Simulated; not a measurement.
# What other settings do to the phonons of GeH2 (model cell, started as CdI2 type)

Wanted: the effect of changed and faulty phonon settings on GeH2 (model cell, started as CdI2 type).

Program: an electronic-structure code. Level of theory: DFT PBEsol, scalar-relativistic, plane waves, PAW. Results are calculated unless marked as measured.

Report form: the programs' logs are mostly left out.

The structure was built from a prototype and need not be the compound's stable phase.

### Step 1. The starting structure

It takes space group P-3m1 (No. 164, trigonal). Conventional cell: a = 3.264 Å, b = 3.264 Å, c = 2.887 Å, α = 90.00°, β = 90.00°, γ = 120.00°. Nearest to Ge lie 6 H at 1.99 Å. H has 3 Ge at 1.99 Å nearest. Farther neighbours are not listed.

### Step 2. Modes at Γ

The cell comes from relaxations at this level that are not shown. The zone centre comes first: it holds the modes that light can see, as far as symmetry allows. No field response is asked, since the mesh shows no gap.

The input, input.yaml:

```yaml
crystal:
  lattice:
    - [3.2636993612, 0.0, 0.0]
    - [-1.6318496806, 2.8264465571, 0.0]
    - [0.0, 0.0, 2.887496109]
  atoms:
    - { symbol: Ge, position: [0.0, 0.0, 0.0] }
    - { symbol: H, position: [0.3333333333, 0.6666666667, 0.2221277422] }
    - { symbol: H, position: [0.6666666667, 0.3333333333, 0.7778722578] }
kpoints:
  mp_grid: { grid: [12, 12, 16] }
hamiltonian:
  xc: pbesol
scf:
  occupations: { method: methfessel_paxton, width: 0.15 }
output:
  eigenvalues: true
phonons:
  method: dfpt
```

Command:

```
> dft run input.yaml --threads 4 --pin off --max-ram 7168MiB --backend cpu --events-out ev --progress --plain --runs-dir out
```

Elapsed: 16 s, on 4 threads of Arm Neoverse V2, shared host; peak memory 0.83 GiB.

This step gave:

| Quantity | Value |
| --- | --- |
| volume per atom | 8.879 Å³ |
| gap on the k-mesh | 0 eV |
| sum-rule residual before enforcement | 1.33e-5 eV/Å² |
| point group | -3m |
| highest optical mode at the zone centre (no LO-TO term) | 931.2 cm⁻¹ |
| lowest optical zone-centre mode | -523.5 cm⁻¹ |

Patterns of degenerate modes are one choice out of their space. Modes at Γ, with each element's share of the kinetic energy (negative means imaginary):

```csv
mode,frequency (cm⁻¹),symmetry,Ge %,H %
1,-523.5,Eu,3,97
2,-523.5,Eu,3,97
3,0.0,acoustic,97,3
4,0.0,acoustic,97,3
5,0.0,acoustic,97,3
6,531.8,A2u,3,97
7,929.7,Eg,0,100
8,929.7,Eg,0,100
9,931.2,A1g,0,100
```

Displacements in mode 2 (-523.5 cm⁻¹), the largest set to 1:
```
Ge1 -0.03  0.00  0.00
H2   1.00  0.00  0.00
H3   1.00  0.00  0.00
```

Displacements in mode 9 (931.2 cm⁻¹), the largest set to 1:
```
Ge1  0.00  0.00  0.00
H2   0.00  0.00 -1.00
H3   0.00  0.00  1.00
```

Before it was imposed, the acoustic sum rule was missed by 1.3e-5 eV/Å². Small misses are needed for a sound result but don't prove that mesh and cutoff are converged. The lowest optical mode is imaginary, 523.5i cm⁻¹, so the energy falls along it.

### Step 3. Phonons on a q mesh

Stability and thermal properties need the whole zone. Linear response on a 3×3×4 q mesh gives force constants as far as a supercell of that size would.

input.yaml, as its differences from that of step 2:

```diff
@@ -19 +19,9 @@
   method: dfpt
+  qmesh: [3, 3, 4]
+  temperatures: { t_max: 1000, t_step: 50 }
+  qpath:
+    path:
+      - [[0.0, 0.0, 0.0], [0.5, 0.0, 0.0], [0.33333333, 0.33333333, 0.0], [0.0, 0.0, 0.0], [0.0, 0.0, 0.5], [0.5, 0.0, 0.5], [0.33333333, 0.33333333, 0.5], [0.0, 0.0, 0.5]]
+      - [[0.5, 0.0, 0.5], [0.5, 0.0, 0.0]]
+      - [[0.33333333, 0.33333333, 0.5], [0.33333333, 0.33333333, 0.0]]
+    npoints: 10
```

It took 4.2 min on 4 threads; peak memory 1.9 GiB; 16 min of CPU time.

Numbers from this step:

```yaml
sum_rule_residual_before_enforcement: 1.50e-5 eV/Å²
lowest_frequency_on_the_path: -731.2 cm⁻¹
highest_frequency_on_the_path_or_at_a_solved_wavevector: 936.7 cm⁻¹
lowest_mode_on_the_q_mesh_acoustic_modes_at_gamma_apart: -731.2 cm⁻¹
```

Frequencies (cm⁻¹) solved at each irreducible wavevector; negative means imaginary. Frequencies by wavevector, by row:

```csv
q in reciprocal lattice units,star,mode 1,mode 2,mode 3,mode 4,mode 5,mode 6,mode 7,mode 8,mode 9
0 0 0,1,-523.5,-523.5,0,0,0,531.8,929.7,929.7,931.2
0 0 0.25,2,-356.2,-356.2,83.1,83.1,88.5,644.5,890.2,899.9,899.9
0 0 -0.5,1,-256.2,-256.2,135.3,163.1,163.1,752.4,802.2,802.2,843.6
0 0.3333 0,6,-90.7,25.2,124.2,381.4,424.2,516.3,719.4,839.5,895.6
0 0.3333 0.25,6,-120.1,-117.3,107.7,280.3,400.2,530,772,823.6,895.9
0 0.3333 -0.5,6,-107.8,-96.6,142.3,368.9,423.5,476.9,760.3,815,880.6
0 0.3333 -0.25,6,-92.5,-89.6,136.9,256.2,467.1,517.6,774.4,814.1,871.8
0.3333 0.3333 0,2,-731.2,31,111.1,111.1,479.4,479.4,745.9,797.5,797.5
0.3333 0.3333 0.25,4,-455.9,27.4,27.4,100.8,387.3,387.3,690.7,842.9,842.9
0.3333 0.3333 -0.5,2,-307.3,-193.6,-193.6,202.1,258.2,258.2,545.5,838,838
```

Symmetry leaves 10 wavevectors to solve. The lowest mode among them, the acoustic zeros apart, lies at q = (0.333, 0.333, 0) and is imaginary, 731.2i cm⁻¹, so the energy falls along it.

### Step 4. Test: SCF threshold 1e-05 eV

The change under test: SCF threshold 1e-05 eV. Left out, the threshold of a response run is 1e-10 eV or tighter, since second derivatives need a tighter ground state than energies do; the typed value is looser. Against the base run the input also has a 2×2×2 q mesh and a cap on SCF iterations.

input.yaml, as its differences from that of step 3:

```diff
@@ -15,2 +15,4 @@
   occupations: { method: methfessel_paxton, width: 0.15 }
+  max_iter: 80
+  convergence: { dr2_threshold: 1.0e-05 }
 output:
@@ -19,3 +21,3 @@
   method: dfpt
-  qmesh: [3, 3, 4]
+  qmesh: [2, 2, 2]
   temperatures: { t_max: 1000, t_step: 50 }
```

Run time: 60 s. Hardware: 4 threads; peak memory 0.82 GiB; 3.8 min of CPU time.

Numbers from this step:

```
sum-rule residual before enforcement                    : 0.03340 eV/Å²
lowest frequency on the path                            : -598.1 cm⁻¹
highest frequency on the path or at a solved wavevector : 931.1 cm⁻¹
highest optical mode at the zone centre (no LO-TO term) : 931.1 cm⁻¹
lowest optical zone-centre mode                         : -523.4 cm⁻¹
lowest mode on the q mesh (acoustic modes at Γ apart)   : -598.1 cm⁻¹
```

Frequencies (cm⁻¹) solved at each irreducible wavevector; negative means imaginary. Frequencies by wavevector, by row:

```csv
q in reciprocal lattice units,star,mode 1,mode 2,mode 3,mode 4,mode 5,mode 6,mode 7,mode 8,mode 9
0 0 0,1,-523.4,-523.4,0,0,0,531.8,929.8,929.8,931.1
0 0 -0.5,1,-256.2,-256.2,135.3,163.1,163.1,752.3,802.2,802.2,843.5
0 -0.5 0,3,-598.1,-60.1,51,258,571.2,628.1,706.1,808,850
0 -0.5 -0.5,3,-522.6,-86.3,133.1,226.2,341.8,623.9,713.2,832.8,875.6
```

Patterns of degenerate modes are one choice out of their space. Modes at Γ, with each element's share of the kinetic energy (negative means imaginary):

```csv
mode,frequency (cm⁻¹),symmetry,Ge %,H %
1,-523.4,Eu,3,97
2,-523.4,Eu,3,97
3,0.0,acoustic,97,3
4,0.0,acoustic,97,3
5,0.0,acoustic,97,3
6,531.8,A2u,3,97
7,929.8,Eg,0,100
8,929.8,Eg,0,100
9,931.1,A1g,0,100
```

With SCF threshold 1e-05 eV the modes at Γ move by up to 0.1 cm⁻¹.

### Step 5. Test: SCF threshold 1e-07 eV

The change under test: SCF threshold 1e-07 eV. Left out, the threshold of a response run is 1e-10 eV or tighter, since second derivatives need a tighter ground state than energies do; the typed value is looser. Against the base run the input also has a 2×2×2 q mesh.

input.yaml, as its differences from that of step 4:

```diff
@@ -15,4 +15,3 @@
   occupations: { method: methfessel_paxton, width: 0.15 }
-  max_iter: 80
-  convergence: { dr2_threshold: 1.0e-05 }
+  convergence: { dr2_threshold: 1.0e-07 }
 output:
```

It took 65 s on 4 threads; peak memory 0.81 GiB.

This step gave:

| Item | Value |
| --- | --- |
| sum-rule residual before enforcement | 0.005926 eV/Å² |
| highest frequency on the path or at a solved wavevector | 931.2 cm⁻¹ |
| highest optical mode at the zone centre (no LO-TO term) | 931.2 cm⁻¹ |

Frequencies (cm⁻¹) solved at each irreducible wavevector; negative means imaginary. Frequencies by wavevector, by row:

```csv
q in reciprocal lattice units,star,mode 1,mode 2,mode 3,mode 4,mode 5,mode 6,mode 7,mode 8,mode 9
0 0 0,1,-523.4,-523.4,0,0,0,531.8,929.7,929.7,931.2
0 0 -0.5,1,-256.2,-256.2,135.3,163.1,163.1,752.4,802.2,802.2,843.6
0 -0.5 0,3,-598.1,-60.1,51,258,571.1,628.1,706.1,807.9,850
0 -0.5 -0.5,3,-522.5,-86.3,133.2,226.2,341.9,623.8,713.2,832.8,875.6
```

Patterns of degenerate modes are one choice out of their space. Modes at Γ, with each element's share of the kinetic energy (negative means imaginary):

```csv
mode,frequency (cm⁻¹),symmetry,Ge %,H %
1,-523.4,Eu,3,97
2,-523.4,Eu,3,97
3,0.0,acoustic,97,3
4,0.0,acoustic,97,3
5,0.0,acoustic,97,3
6,531.8,A2u,3,97
7,929.7,Eg,0,100
8,929.7,Eg,0,100
9,931.2,A1g,0,100
```

With SCF threshold 1e-07 eV the modes at Γ move by less than 0.1 cm⁻¹.

### Step 6. Test: Gaussian smearing 0.01 eV

The change under test: Gaussian smearing 0.01 eV. Smearing changes how the states near the Fermi level or the gap screen a displacement. Against the base run the input also has a 2×2×2 q mesh.

input.yaml, as its differences from that of step 5:

```diff
@@ -14,4 +14,3 @@
 scf:
-  occupations: { method: methfessel_paxton, width: 0.15 }
-  convergence: { dr2_threshold: 1.0e-07 }
+  occupations: { method: gaussian, width: 0.01 }
 output:
```

It took 58 s on 4 threads; peak memory 0.81 GiB; 3.7 min of CPU time.

Numbers from this step:

```
sum-rule residual before enforcement                    : 4.26e-5 eV/Å²
lowest frequency on the path                            : -562.0 cm⁻¹
highest frequency on the path or at a solved wavevector : 948.9 cm⁻¹
highest optical mode at the zone centre (no LO-TO term) : 948.9 cm⁻¹
lowest optical zone-centre mode                         : -518.1 cm⁻¹
lowest mode on the q mesh (acoustic modes at Γ apart)   : -562 cm⁻¹
```

Frequencies (cm⁻¹) solved at each irreducible wavevector; negative means imaginary. Frequencies by wavevector, by row:

```csv
q in reciprocal lattice units,star,mode 1,mode 2,mode 3,mode 4,mode 5,mode 6,mode 7,mode 8,mode 9
0 0 0,1,-518.1,-518.1,0,0,0,530.4,925.2,925.2,948.9
0 0 -0.5,1,-282.2,-282.2,136.7,146.7,146.7,741.6,765.3,765.3,836.3
0 -0.5 0,3,-562,-55.8,53.4,257.1,572.5,628.9,707.7,821.7,848.9
0 -0.5 -0.5,3,-542.6,-84.7,132.1,223.2,307.6,622.6,712,830.4,872.7
```

Patterns of degenerate modes are one choice out of their space. Modes at Γ, with each element's share of the kinetic energy (negative means imaginary):

```csv
mode,frequency (cm⁻¹),symmetry,Ge %,H %
1,-518.1,Eu,3,97
2,-518.1,Eu,3,97
3,0.0,acoustic,97,3
4,0.0,acoustic,97,3
5,0.0,acoustic,97,3
6,530.4,A2u,3,97
7,925.2,Eg,0,100
8,925.2,Eg,0,100
9,948.9,A1g,0,100
```

Displacements in mode 1 (-518.1 cm⁻¹), the largest set to 1:
```
Ge1 -0.03  0.00  0.00
H2   1.00  0.13  0.00
H3   1.00  0.13  0.00
```

Displacements in mode 8 (925.2 cm⁻¹), the largest set to 1:
```
Ge1  0.00  0.00  0.00
H2   1.00  0.25  0.00
H3  -1.00 -0.25  0.00
```

With Gaussian smearing 0.01 eV the modes at Γ move by up to 17.7 cm⁻¹.

### Step 7. Results

```json
{
  "highest optical mode at the zone centre (no LO-TO term), base": "931 cm⁻¹",
  "lowest optical zone-centre mode, base": "-523 cm⁻¹",
  "highest optical mode at the zone centre (no LO-TO term), SCF threshold 1e-05 eV": "931 cm⁻¹",
  "lowest optical zone-centre mode, SCF threshold 1e-05 eV": "-523 cm⁻¹",
  "highest optical mode at the zone centre (no LO-TO term), SCF threshold 1e-07 eV": "931 cm⁻¹",
  "lowest optical zone-centre mode, SCF threshold 1e-07 eV": "-523 cm⁻¹",
  "highest optical mode at the zone centre (no LO-TO term), Gaussian smearing 0.01 eV": "949 cm⁻¹",
  "lowest optical zone-centre mode, Gaussian smearing 0.01 eV": "-518 cm⁻¹"
}
```

In words: Of the tests that ran, the largest move (17.7 cm⁻¹) comes with Gaussian smearing 0.01 eV. With SCF threshold 1e-05 eV the modes at Γ move by up to 0.1 cm⁻¹. With SCF threshold 1e-07 eV the modes at Γ move by less than 0.1 cm⁻¹. With Gaussian smearing 0.01 eV the modes at Γ move by up to 17.7 cm⁻¹. The base run itself has imaginary modes: it ran to its end, but the structure is not a minimum. With no gap, or one that is small against the smearing, the frequencies hang on the k mesh and the smearing, most of all near Kohn anomalies. The starting cell was built on a prototype and not taken from a measurement, so the phase need not exist. These are harmonic frequencies at zero temperature: anharmonic shifts, linewidths and thermal expansion are left out.

[Logs are printed without paths, hosts, clocks, repeated set-up lines and the standing remarks that a program may print on its own settings, such as how far it seeks lower states.]

[Hosts, paths, dates, database ids (printed as entryN), source tags and the programs' standing remarks are cut or masked in the printed files.]
